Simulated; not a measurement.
# NiS2 monolayer (2H): from the cell to its phonons

Wanted: phonon frequencies of NiS2 monolayer (2H) and what follows from them.

Method: DFT PBE, scalar-relativistic, plane waves, PAW; PAW set soft_1.

### Step 1. Starting point

The cell holds 3 atoms: 1 Ni and 2 S. Its edges and angles: a = 3.320 Å, b = 3.320 Å, c = 20.000 Å, α = 90.0°, β = 90.0°, γ = 120.0°. Vacuum lies along c.

### Step 2. Rough relaxation

The start is far from rest, so a relaxation with loose tolerances brings it close first.

The program solves this slab on a cell height of its own, 30.0 Å, in place of the one typed.

input.yaml

```yaml
crystal:
  lattice:
    - [3.32, 0.0, 0.0]
    - [-1.66, 2.8752, 0.0]
    - [0.0, 0.0, 20.0]
  atoms:
    - { symbol: Ni, position: [0.333333, 0.666667, 0.5] }
    - { symbol: S, position: [0.666667, 0.333333, 0.5775] }
    - { symbol: S, position: [0.666667, 0.333333, 0.4225] }
  periodic: [true, true, false]
kpoints:
  mp_grid: { grid: [9, 9, 1] }
hamiltonian:
  xc: pbe
  pseudopotentials: { kind: paw, paw: { folder: soft_1 } }
scf:
  occupations: { method: gaussian, width: 0.1 }
output:
  forces: true
  stress: true
  eigenvalues: true
relax:
  adjacent_minimum: "off"
  f_tol: 0.05
  max_steps: 80
  cell: { stress_2d_tol: 0.02 }
```

Started as:

```
> dft run input.yaml --threads 8 --pin off --max-ram 16384MiB --backend cpu --events-out ev --progress --plain --runs-dir out
```

Numbers of over 12 decimals in the logs are rounded to 6 here.

Output:

```text
[...]
F+E_penalty+E_count = -7644.03179968 eV   max|allowed force component| = 1.049e-3 eV/Å   (the final SCF, on the basis selected at the relaxed cell)
  cell:  # Å, volume = 324.5310 Å³
    - [3.534290, 0, 0]
    - [-1.767145, 3.060785, 0]
    - [0, 0, 30.0]
  atoms:
    - { symbol: Ni, position: [0.333333, 0.666667, 0.333333] }
    - { symbol: S, position: [0.666667, 0.333333, 0.368740] }
    - { symbol: S, position: [0.666667, 0.333333, 0.297927] }
[key lines of the parts left out:]
SCF converged after 7 iterations
Free energy (F): -7644.031800 eV
Fermi energy:    -3.753123 eV
P = ½ c Tr σ = 0.0052 N/m
```

Elapsed: 81 s, on 8 threads of Arm Neoverse N1, shared host; peak memory 0.71 GiB.

This run has no spin polarisation, although Ni can carry a moment.

Step by step:

```tsv
step	energy less that of the first step (eV)	largest force component (eV/Å)	volume (Å³)
1	0.0000	2.0206	286.37
2	-0.6276	0.9780	279.54
3	-0.7921	0.3212	282.35
4	-0.8713	0.0274	296.14
5	-0.8619	1.7430	325.31
6	-0.9244	0.2770	309.94
7	-0.9519	0.0331	322.12
8	-0.9524	0.0066	324.19
9	-0.9524	0.0002	323.97
10*	-0.9556	0.0020	323.97
11	-0.9556	0.0011	324.53
12*	-0.9556	0.0010	324.53
```

Relaxation steps marked * repeat the geometry before them on a plane-wave basis chosen anew for their cell, so energy and pressure can jump there. Relaxation step 5 was tried and not accepted.

The run keeps the 12 symmetry operations that it works with, so distortions that break them were not tested.

```tsv
cell as run	before	after	change
a (Å)	3.320	3.534	+6.5 %
b (Å)	3.320	3.534	+6.5 %
```

The atoms that moved most (Å, along periodic axes as changes of fractional coordinates times the final cell, across vacuum about the mean position):

```tsv
atom	dx	dy	dz	length
S3	0.000	0.000	0.488	0.488
S2	0.000	0.000	-0.488	0.488
```

The relaxed structure:

```
Ni S
1.0
     3.53429    0.00000    0.00000
    -1.76714    3.06078    0.00000
     0.00000    0.00000   30.00000
Ni S
1 2
Direct
  0.33333 0.66667 0.33333
  0.66667 0.33333 0.36874
  0.66667 0.33333 0.29793
```

Numbers from this step:

```
gap on the k-mesh : 0 eV
area per atom     : 3.606 Å²
```

The relaxation ends with a largest force component of 0.0010 eV/Å.

### Step 3. Relaxation

The cell and atoms are relaxed, since residual forces and stress would shift the frequencies.

input.yaml

```yaml
crystal:
  lattice:
    - [3.5342898046, 0.0, 0.0]
    - [-1.7671449023, 3.0607847551, 0.0]
    - [0.0, 0.0, 30.0]
  atoms:
    - { symbol: Ni, position: [0.3333333333, 0.6666666667, 0.3333333333] }
    - { symbol: S, position: [0.6666666667, 0.3333333333, 0.3687395055] }
    - { symbol: S, position: [0.6666666667, 0.3333333333, 0.2979271611] }
  periodic: [true, true, false]
kpoints:
  mp_grid: { grid: [15, 15, 1] }
hamiltonian:
  xc: pbe
  pseudopotentials: { kind: paw, paw: { folder: soft_1 } }
scf:
  occupations: { method: gaussian, width: 0.1 }
output:
  forces: true
  stress: true
  eigenvalues: true
  write_density: true
  write_potential: true
  elf: true
  volumetric_format: npy
relax:
  adjacent_minimum: "off"
  f_tol: 0.005
  max_steps: 80
  cell: { stress_2d_tol: 0.02 }
```

Output:

```text
[...]
Crystal: 3 atoms, lattice volume = 324.531 Å³
Basis set: ecut = 420 eV, 6299 PW (Γ), exchange–correlation on 48×48×432 points (8 copies of the dense FFT grid, shifted against one another)
Bands: 19, of which v1, the nominal top of the filled ones, is band 15 counted from 1 (14 counted from 0)
Symmetry: 12 space group operations
[...]
k-points: 27 of 225 (time reversal used)
[...]
SCF iter   1: F=—  HF=-7645.642432 eV  |F-HF|=—  |Δ(HF+E_count)|=         —  Δρ=5.99e-2  dr2=1.13e1  ethr=3.10e-3  ⟨swp⟩=15.6  Hψ=5023  notcnv=0
[...]
SCF iter   9: F=-7644.030088 eV  HF=-7644.030088 eV  |F-HF|=6.68e-9  |Δ(HF+E_count)|=   3.26e-7  Δρ=3.24e-6  dr2=4.95e-8  ethr=3.33e-10  ⟨swp⟩=23.3  Hψ=6756  notcnv=0
SCF 1 converged in 9 iterations: F = -7644.030088 eV  dr2 = 4.95e-8
  Residual-converged pass: ⟨swp⟩=1.0  Hψ=621  notcnv=0  max |occ|·‖R‖ = 7.0e-9 eV (tolerance 1.0e-8 eV)  dr2=4.95e-8  dr2_onsite=5.10e-9  max |Δocc| = 2.6e-10
[...]
relax step   1: F+E_penalty+E_count = -7644.03008835 eV  Δ(F+E_penalty+E_count) = +0.000e0 eV  max|allowed force component| = 1.717e-3 eV/Å  Δτ_max = 0.0000 Å  P = +0.021 N/m  Ω = 324.531 Å³  fix = [c, alpha, beta]  reactions: c +0.000 N/m  (9 SCF iters, dr2 threshold 1.00e-7 eV, accepted)
Crystal: 3 atoms, lattice volume = 324.593 Å³
[...]
SCF iter   5: F=-7644.030088 eV  HF=-7644.030088 eV  |F-HF|=1.72e-8  |Δ(HF+E_count)|=   2.59e-9  Δρ=2.25e-7  dr2=8.27e-11  ethr=2.58e-12  ⟨swp⟩=10.8  Hψ=4801  notcnv=0
SCF 2 converged in 5 iterations: F = -7644.030088 eV  dr2 = 8.27e-11
relax step   2: F+E_penalty+E_count = -7644.03008832 eV  Δ(F+E_penalty+E_count) = +3.093e-8 eV  max|allowed force component| = 1.550e-3 eV/Å  Δτ_max = 0.0001 Å  P = +0.014 N/m  Ω = 324.593 Å³  energy of the carried Pulay correction = -2.597e-6 eV  fix = [c, alpha, beta]  reactions: c +0.000 N/m  (5 SCF iters, dr2 threshold 7.73e-10 eV, accepted)
[...]
SCF iter   7: F=-7644.030093 eV  HF=-7644.030093 eV  |F-HF|=5.82e-11  |Δ(HF+E_count)|=  2.64e-11  Δρ=3.62e-8  dr2=2.74e-12  ethr=1.00e-12  ⟨swp⟩=14.4  Hψ=4295  notcnv=0
SCF 3 converged in 7 iterations: F = -7644.030093 eV  dr2 = 2.74e-12
relax step   3: F+E_penalty+E_count = -7644.03009296 eV  Δ(F+E_penalty+E_count) = -4.642e-6 eV  max|allowed force component| = 1.555e-3 eV/Å  Δτ_max = 0.0000 Å  P = +0.014 N/m  Ω = 324.593 Å³  fix = [c, alpha, beta]  reactions: c +0.000 N/m  stress off target by 1.38e-2 N/m on what of the cell is left free  SCF on the basis re-selected at this cell (its energy is not comparable with the rows above)  (7 SCF iters)
[...]
WARN: The output density's exchange-correlation potential varies sharply where the density is thin. Do not read a vacuum level from v_tot or v_xc, or from such a field of the output density. On a cell that repeats whose density bears no net charge and no dipole along the vacuum's axis use v_es (v_loc + v_h of the components); under efield.dipole_correction with no amplitude use v_es + v_field, which holds any externa [...]
SCF converged after 7 iterations
Free energy (F): -7644.030093 eV
[...]
Internal energy: -7644.024725 eV  (E = F + TS)
E sigma→0 (E₀):  -7644.027409 eV
Entropy (-TS):   -0.005368 eV (-1.789 meV/atom)
Fermi energy:    -3.773864 eV
[...]
--- Forces (eV/Å), atoms counted from 1 ---
  atom   1  Ni     0.00000000    -0.00000000     0.00000000
  atom   2  S      0.00000000     0.00000000    -0.00155516
  atom   3  S      0.00000000     0.00000000     0.00155516
  max |Σ_I F_I| component: 9.25e-18 eV/Å
--- 2D stress c σ (N/m, compression-positive) ---
        0.013782      -0.000000      -0.000000
        0.000000       0.013782      -0.000000
       -0.000000      -0.000000       0.000000
  P = ½ c Tr σ = 0.0138 N/m
--- Band table (eV; the first three rows and the last of 27) ---
  k-point 0: bands = [... 11 lower, -5.5516, -3.7834, -3.7834, -3.6372, -3.6372, -3.5737, -1.6826, -0.3849]
  k-point 1: bands = [... 11 lower, -5.5768, -3.9888, -3.8738, -3.8430, -3.6109, -3.4685, -1.3866, -0.3211]
  k-point 2: bands = [... 11 lower, -5.6570, -4.3911, -4.2429, -4.1115, -3.5407, -3.2888, -0.7742, -0.1337]
  k-point 26: bands = [... 11 lower, -6.2839, -6.2675, -6.0431, -5.1208, -3.7420, -1.7560, 1.5817, 2.1007]
--- Relaxed structure (2 steps of the walk, 2 accepted, 1 SCFs on fresh bases) ---
[...]
cell:  # Å, volume = 324.5926 Å³
    - [3.534625, 0, 0]
    - [-1.767312, 3.061075, 0]
    - [0, 0, 30.0]
  atoms:
    - { symbol: Ni, position: [0.333333, 0.666667, 0.333333] }
    - { symbol: S, position: [0.666667, 0.333333, 0.368737] }
    - { symbol: S, position: [0.666667, 0.333333, 0.297930] }
```

It took 32 s on 8 threads; peak memory 0.78 GiB.

Little changed from the start: no atom moved by 0.005 Å and no cell edge by 0.1 %.

Numbers from this step:

```yaml
area_per_atom: 3.607 Å²
```

Electrostatic potential energy in the ac plane at fractional y = 0.333, with atoms of S within 0.2 Å of it. With pseudopotentials it is smooth inside the atoms' cores, unlike the true potential.

Ten even steps from '_' (-31 eV) to '@' (0 eV), each cell a mean:
```
@@@@@@@@@@@@@@@@@@@@@@@@@@@@
@@@@@@@@@@@@@@@@@@@@@@@@@@@@
@@@@@@@@@@@@@@@@@@@@@@@@@@@@
@@@@@@@@@@@@@@@@@@@@@@@@@@@@
@@@@@@@@@@@@@@@@@@@@@@@@@@@@
@@@@@@@@@@@@@@@@@@@@@@@@@@@@
@@@@@@@@@@@@@@@@@@@@@@@@@@@@
@@@@@@@@@@@@@@@@@@@@@@@@@@@@
@@@@@@@@@@@@@@@@@@@@@@@@@@@@
@@@@@@@@@@@@@@@@@@@@@@@@@@@@
@@@@@@@@@@@@@@@@@@@@@@@@@@@@
@@@@@@@@@@@@@@@@@@@@@@@@@@@@
@@@@@@@@@@@@@@@@@@@@@@@@@@@@
@@@@@@@@@@@@@@@@@@@@@@@@@@@@
@@@@@@@@@@%%##==--::----++%%
%%%%%%%%%%##++::..__..::==##
%%%%%%%%%%##++..________--**
@@@@@@@@@@@@%%**======++##%%
@@@@@@@@@@@@@@@@@@@@@@@@@@@@
@@@@@@@@@@@@@@@@@@@@@@@@@@@@
@@@@@@@@@@@@@@@@@@@@@@@@@@@@
@@@@@@@@@@@@@@@@@@@@@@@@@@@@
@@@@@@@@@@@@@@@@@@@@@@@@@@@@
@@@@@@@@@@@@@@@@@@@@@@@@@@@@
```
Columns run along a (3.5 Å; values clipped at the 3rd and 97th percentile), rows up along c (30.0 Å). Atoms in or near the plane, at fractional coordinates: S at (0.67, 0.37), S at (0.67, 0.30).

ELF in the ac plane at fractional y = 0.333, with atoms of S within 0.2 Å of it. It is the smooth field of the valence electrons, not physical close to the nuclei.

Values, 24 rows by 14 columns, each cell a mean:
```
0.00 0.00 0.00 0.00 0.00 0.00 0.00 0.00 0.00 0.00 0.00 0.00 0.00 0.00
0.00 0.00 0.00 0.00 0.00 0.00 0.00 0.00 0.00 0.00 0.00 0.00 0.00 0.00
0.00 0.00 0.00 0.00 0.00 0.00 0.00 0.00 0.00 0.00 0.00 0.00 0.00 0.00
0.00 0.00 0.00 0.00 0.00 0.00 0.00 0.00 0.00 0.00 0.00 0.00 0.00 0.00
0.00 0.00 0.00 0.00 0.00 0.00 0.00 0.00 0.00 0.00 0.00 0.00 0.00 0.00
0.00 0.00 0.00 0.00 0.00 0.00 0.00 0.00 0.00 0.00 0.00 0.00 0.00 0.00
0.00 0.00 0.00 0.00 0.00 0.00 0.00 0.00 0.00 0.00 0.00 0.00 0.00 0.00
0.00 0.00 0.00 0.00 0.00 0.00 0.00 0.00 0.00 0.00 0.00 0.00 0.00 0.00
0.00 0.00 0.00 0.00 0.00 0.00 0.00 0.00 0.00 0.00 0.00 0.00 0.00 0.00
0.00 0.00 0.00 0.00 0.00 0.00 0.00 0.00 0.00 0.00 0.00 0.00 0.00 0.00
0.00 0.00 0.00 0.00 0.00 0.00 0.00 0.00 0.00 0.00 0.00 0.00 0.00 0.00
0.00 0.00 0.00 0.00 0.00 0.00 0.00 0.00 0.00 0.00 0.00 0.00 0.00 0.00
0.00 0.00 0.00 0.00 0.00 0.00 0.00 0.00 0.00 0.00 0.00 0.00 0.00 0.00
0.04 0.01 0.00 0.01 0.02 0.07 0.14 0.21 0.25 0.27 0.26 0.23 0.17 0.10
0.44 0.18 0.07 0.11 0.33 0.61 0.77 0.80 0.70 0.62 0.65 0.77 0.80 0.71
0.36 0.22 0.18 0.19 0.30 0.48 0.63 0.64 0.47 0.37 0.40 0.58 0.66 0.57
0.43 0.24 0.17 0.19 0.35 0.57 0.71 0.68 0.42 0.27 0.31 0.59 0.73 0.66
0.36 0.14 0.05 0.08 0.27 0.52 0.69 0.77 0.75 0.71 0.73 0.77 0.74 0.62
0.02 0.01 0.00 0.00 0.01 0.04 0.08 0.12 0.15 0.17 0.16 0.14 0.10 0.06
0.00 0.00 0.00 0.00 0.00 0.00 0.00 0.00 0.00 0.00 0.00 0.00 0.00 0.00
0.00 0.00 0.00 0.00 0.00 0.00 0.00 0.00 0.00 0.00 0.00 0.00 0.00 0.00
0.00 0.00 0.00 0.00 0.00 0.00 0.00 0.00 0.00 0.00 0.00 0.00 0.00 0.00
0.00 0.00 0.00 0.00 0.00 0.00 0.00 0.00 0.00 0.00 0.00 0.00 0.00 0.00
0.00 0.00 0.00 0.00 0.00 0.00 0.00 0.00 0.00 0.00 0.00 0.00 0.00 0.00
```
Columns run along a (3.5 Å), rows up along c (30.0 Å). Atoms in or near the plane, at fractional coordinates: S at (0.67, 0.37), S at (0.67, 0.30).

Valence density in the ac plane at fractional y = 0.333, with atoms of S within 0.2 Å of it. It is the smooth field of the valence electrons, not physical close to the nuclei.

Values in units of 1e-1 e/Å³, 24 rows by 14 columns, each cell a mean:
```
0.0 0.0 0.0 0.0 0.0 0.0 0.0 0.0 0.0 0.0 0.0 0.0 0.0 0.0
0.0 0.0 0.0 0.0 0.0 0.0 0.0 0.0 0.0 0.0 0.0 0.0 0.0 0.0
0.0 0.0 0.0 0.0 0.0 0.0 0.0 0.0 0.0 0.0 0.0 0.0 0.0 0.0
0.0 0.0 0.0 0.0 0.0 0.0 0.0 0.0 0.0 0.0 0.0 0.0 0.0 0.0
0.0 0.0 0.0 0.0 0.0 0.0 0.0 0.0 0.0 0.0 0.0 0.0 0.0 0.0
0.0 0.0 0.0 0.0 0.0 0.0 0.0 0.0 0.0 0.0 0.0 0.0 0.0 0.0
0.0 0.0 0.0 0.0 0.0 0.0 0.0 0.0 0.0 0.0 0.0 0.0 0.0 0.0
0.0 0.0 0.0 0.0 0.0 0.0 0.0 0.0 0.0 0.0 0.0 0.0 0.0 0.0
0.0 0.0 0.0 0.0 0.0 0.0 0.0 0.0 0.0 0.0 0.0 0.0 0.0 0.0
0.0 0.0 0.0 0.0 0.0 0.0 0.0 0.0 0.0 0.0 0.0 0.0 0.0 0.0
0.0 0.0 0.0 0.0 0.0 0.0 0.0 0.0 0.0 0.0 0.0 0.0 0.0 0.0
0.0 0.0 0.0 0.0 0.0 0.0 0.0 0.0 0.0 0.0 0.0 0.0 0.0 0.0
0.0 0.0 0.0 0.0 0.0 0.0 0.0 0.0 0.0 0.0 0.0 0.0 0.0 0.0
0.1 0.0 0.0 0.0 0.1 0.1 0.1 0.2 0.2 0.3 0.3 0.2 0.2 0.1
1.3 0.7 0.5 0.6 1.0 2.0 3.8 6.3 6.8 6.3 6.6 6.6 5.0 2.9
2.9 2.4 2.3 2.3 2.6 3.8 6.0 8.6 8.4 7.2 7.8 8.8 7.4 4.8
2.9 2.2 1.9 2.0 2.5 4.0 6.6 9.5 8.6 6.6 7.5 9.5 8.2 5.2
0.9 0.5 0.4 0.4 0.7 1.4 2.7 4.6 5.5 5.7 5.7 5.1 3.6 2.0
0.0 0.0 0.0 0.0 0.0 0.0 0.1 0.1 0.1 0.1 0.1 0.1 0.1 0.1
0.0 0.0 0.0 0.0 0.0 0.0 0.0 0.0 0.0 0.0 0.0 0.0 0.0 0.0
0.0 0.0 0.0 0.0 0.0 0.0 0.0 0.0 0.0 0.0 0.0 0.0 0.0 0.0
0.0 0.0 0.0 0.0 0.0 0.0 0.0 0.0 0.0 0.0 0.0 0.0 0.0 0.0
0.0 0.0 0.0 0.0 0.0 0.0 0.0 0.0 0.0 0.0 0.0 0.0 0.0 0.0
0.0 0.0 0.0 0.0 0.0 0.0 0.0 0.0 0.0 0.0 0.0 0.0 0.0 0.0
```
Columns run along a (3.5 Å), rows up along c (30.0 Å). Atoms in or near the plane, at fractional coordinates: S at (0.67, 0.37), S at (0.67, 0.30).

### Step 4. Relaxing to small forces for the phonons

Phonons need a cell at rest on their own settings, so the relaxation is repeated with tight tolerances on forces and stress, using the mesh and the filling of the phonon run that follows.

input.yaml

```yaml
crystal:
  lattice:
    - [3.5346248889, 0.0, 0.0]
    - [-1.7673124444, 3.0610749466, 0.0]
    - [0.0, 0.0, 30.0]
  atoms:
    - { symbol: Ni, position: [0.3333333333, 0.6666666667, 0.3333333333] }
    - { symbol: S, position: [0.6666666667, 0.3333333333, 0.3687365041] }
    - { symbol: S, position: [0.6666666667, 0.3333333333, 0.2979301625] }
  periodic: [true, true, false]
kpoints:
  mp_grid: { grid: [18, 18, 1] }
hamiltonian:
  xc: pbe
  pseudopotentials: { kind: paw, paw: { folder: soft_1 } }
scf:
  occupations: { method: methfessel_paxton, width: 0.2 }
output:
  forces: true
  stress: true
  eigenvalues: true
relax:
  adjacent_minimum: "off"
  f_tol: 0.001
  max_steps: 60
  cell: { stress_2d_tol: 0.002 }
```

Output:

```text
[...]
Crystal: 3 atoms, lattice volume = 324.593 Å³
Basis set: ecut = 420 eV, 6299 PW (Γ), exchange–correlation on 48×48×432 points (8 copies of the dense FFT grid, shifted against one another)
Bands: 19, of which v1, the nominal top of the filled ones, is band 15 counted from 1 (14 counted from 0)
Symmetry: 12 space group operations
[...]
--- Relaxed structure (3 steps of the walk, 3 accepted, 1 SCFs on fresh bases) ---
[...]
cell:  # Å, volume = 324.5452 Å³
    - [3.534367, -2.8865454592610284e-11, 0]
    - [-1.767184, 3.060852, 0]
    - [0, 0, 30.0]
  atoms:
    - { symbol: Ni, position: [0.333333, 0.666667, 0.333333] }
    - { symbol: S, position: [0.666667, 0.333333, 0.368715] }
    - { symbol: S, position: [0.666667, 0.333333, 0.297952] }
[key lines of the parts left out:]
SCF converged after 11 iterations
Free energy (F): -7644.023724 eV
Fermi energy:    -3.743582 eV
P = ½ c Tr σ = 0.0013 N/m
```

Wall time 28 s (8 threads); peak memory 0.81 GiB.

Little changed from the start: no atom moved by 0.005 Å and no cell edge by 0.1 %.

Numbers from this step:

| Item | Value |
| --- | --- |
| area per atom | 3.606 Å² |

The largest force component left is 0.091 meV/Å, within the tolerances set.

### Step 5. Zone-centre response

The zone centre comes first: it holds the modes that light can see, as far as symmetry allows. No field response is asked, since the mesh shows no gap.

input.yaml, the sections that differ from step 4:

```yaml
crystal:
  lattice:
    - [3.5343673184, 0.0, 0.0]
    - [-1.7671836592, 3.0608518841, 0.0]
    - [0.0, 0.0, 30.0]
  atoms:
    - { symbol: Ni, position: [0.3333333333, 0.6666666667, 0.3333333333] }
    - { symbol: S, position: [0.6666666667, 0.3333333333, 0.3687150661] }
    - { symbol: S, position: [0.6666666667, 0.3333333333, 0.2979516006] }
  periodic: [true, true, false]
output:
  eigenvalues: true
phonons:
  method: dfpt
# kpoints, hamiltonian, scf: as in step 4
# relax: removed
```

Output:

```text
[...]
Crystal: 3 atoms, lattice volume = 324.545 Å³
Basis set: ecut = 420 eV, 6299 PW (Γ), exchange–correlation on 48×48×432 points (8 copies of the dense FFT grid, shifted against one another)
Bands: 19, of which v1, the nominal top of the filled ones, is band 15 counted from 1 (14 counted from 0)
Symmetry: 12 space group operations
k-points: 91 of 324 (irreducible under 2 space group operations, time reversal used)
[...]
SCF iter   1: F=—  HF=-7645.641243 eV  |F-HF|=—  |Δ(HF+E_count)|=         —  Δρ=5.98e-2  dr2=1.13e1  ethr=3.10e-3  ⟨swp⟩=14.4  Hψ=16318  notcnv=0
[...]
SCF iter  13: F=-7644.023724 eV  HF=-7644.023724 eV  |F-HF|=4.18e-11  |Δ(HF+E_count)|=   1.06e-9  S|Δr|=    0.00e0  Δρ=1.92e-8  dr2=2.04e-12  ethr=1.00e-12  ⟨swp⟩=13.3  Hψ=16355  notcnv=0
SCF 1 converged in 13 iterations: F = -7644.023724 eV  dr2 = 2.04e-12
[...]
DFPT response loops at Γ: preconditioner auto → none (partly filled bands, converged f_vac=0.807); β = 0.50; Broyden in place of MSR1
SCF converged after 13 iterations
[...]
Free energy (F): -7644.023724 eV
[...]
Internal energy: -7644.033162 eV  (E = F + TS)
E sigma→0 (E₀):  -7644.026083 eV
Entropy (-TS):   0.009438 eV (3.146 meV/atom)
Fermi energy:    -3.743582 eV
[...]
--- Band table (eV; the first three rows and the last of 91) ---
  k-point 0: bands = [... 11 lower, -5.5386, -3.7700, -3.7700, -3.6285, -3.6285, -3.5647, -1.6782, -0.3777]
  k-point 1: bands = [... 11 lower, -5.5559, -3.9188, -3.8335, -3.7828, -3.6100, -3.4819, -1.4655, -0.3334]
  k-point 2: bands = [... 11 lower, -5.6106, -4.2387, -4.0878, -4.0068, -3.5588, -3.3484, -0.9826, -0.2020]
  k-point 90: bands = [... 11 lower, -6.2881, -5.9878, -5.7409, -5.0768, -3.6082, -1.9385, 1.1753, 2.1514]
--- Phonons (Γ-DFPT): 4 representative perturbations + reference, on 91 of 324 k-points (Σ response iterations 25) ---
  k mesh reduced under 2 symmetry operations, with k and −k counted as one. Each operation leaves every solved perturbation unchanged. A smaller set is not used because it would not reduce the number of displacements times k-points to solve
  ASR residual: 3.398e-5 → 0.000e0 eV/Å²; symmetrization residual: 4.245e-6 eV/Å²
  ASR residual per site (eV/Å²): 2.05e-5 3.40e-5 3.40e-5
  Γ frequencies (cm⁻¹): 0.00 0.00 0.00 116.25 159.42 159.42 165.83 165.83 433.68
  non-analytic LO–TO correction: not included (Born effective charges unavailable; polar crystals: no LO–TO splitting at Γ)
```

Elapsed: 1.9 min, on 8 threads; peak memory 2.1 GiB; 13 min of CPU time.

This step gave:

| Property | Result |
| --- | --- |
| sum-rule residual before enforcement | 3.40e-5 eV/Å² |
| point group | -6m2 |
| highest optical mode at the zone centre (no LO-TO term) | 433.7 cm⁻¹ |
| lowest optical zone-centre mode | 116.2 cm⁻¹ |

Patterns of degenerate modes are one choice out of their space. Modes at Γ, with each element's share of the kinetic energy:

```tsv
mode	frequency (cm⁻¹)	symmetry	Ni %	S %
1	0.0	acoustic	48	52
2	0.0	acoustic	48	52
3	0.0	acoustic	48	52
4	116.2	A2''	52	48
5	159.4	E'	52	48
6	159.4	E'	52	48
7	165.8	E''	0	100
8	165.8	E''	0	100
9	433.7	A1'	0	100
```

Displacements in mode 4 (116.2 cm⁻¹), the largest set to 1:
```
Ni1  0.00  0.00  1.00
S2   0.00  0.00 -0.92
S3   0.00  0.00 -0.92
```

Displacements in mode 8 (165.8 cm⁻¹), the largest set to 1:
```
Ni1  0.00  0.00  0.00
S2  -1.00 -0.05  0.00
S3   1.00  0.05  0.00
```

Before it was imposed, the acoustic sum rule was missed by 3.4e-5 eV/Å². Small misses are needed for a sound result but don't prove that mesh and cutoff are converged. The lowest optical mode is real, 116 cm⁻¹.

(Continued in part 2 of 2.)

[Logs are printed without paths, hosts, clocks, repeated set-up lines and the standing remarks that a program may print on its own settings, such as how far it seeks lower states.]

[Hosts, paths, dates, database ids (printed as entryN), source tags and the programs' standing remarks are cut or masked in the printed files.]
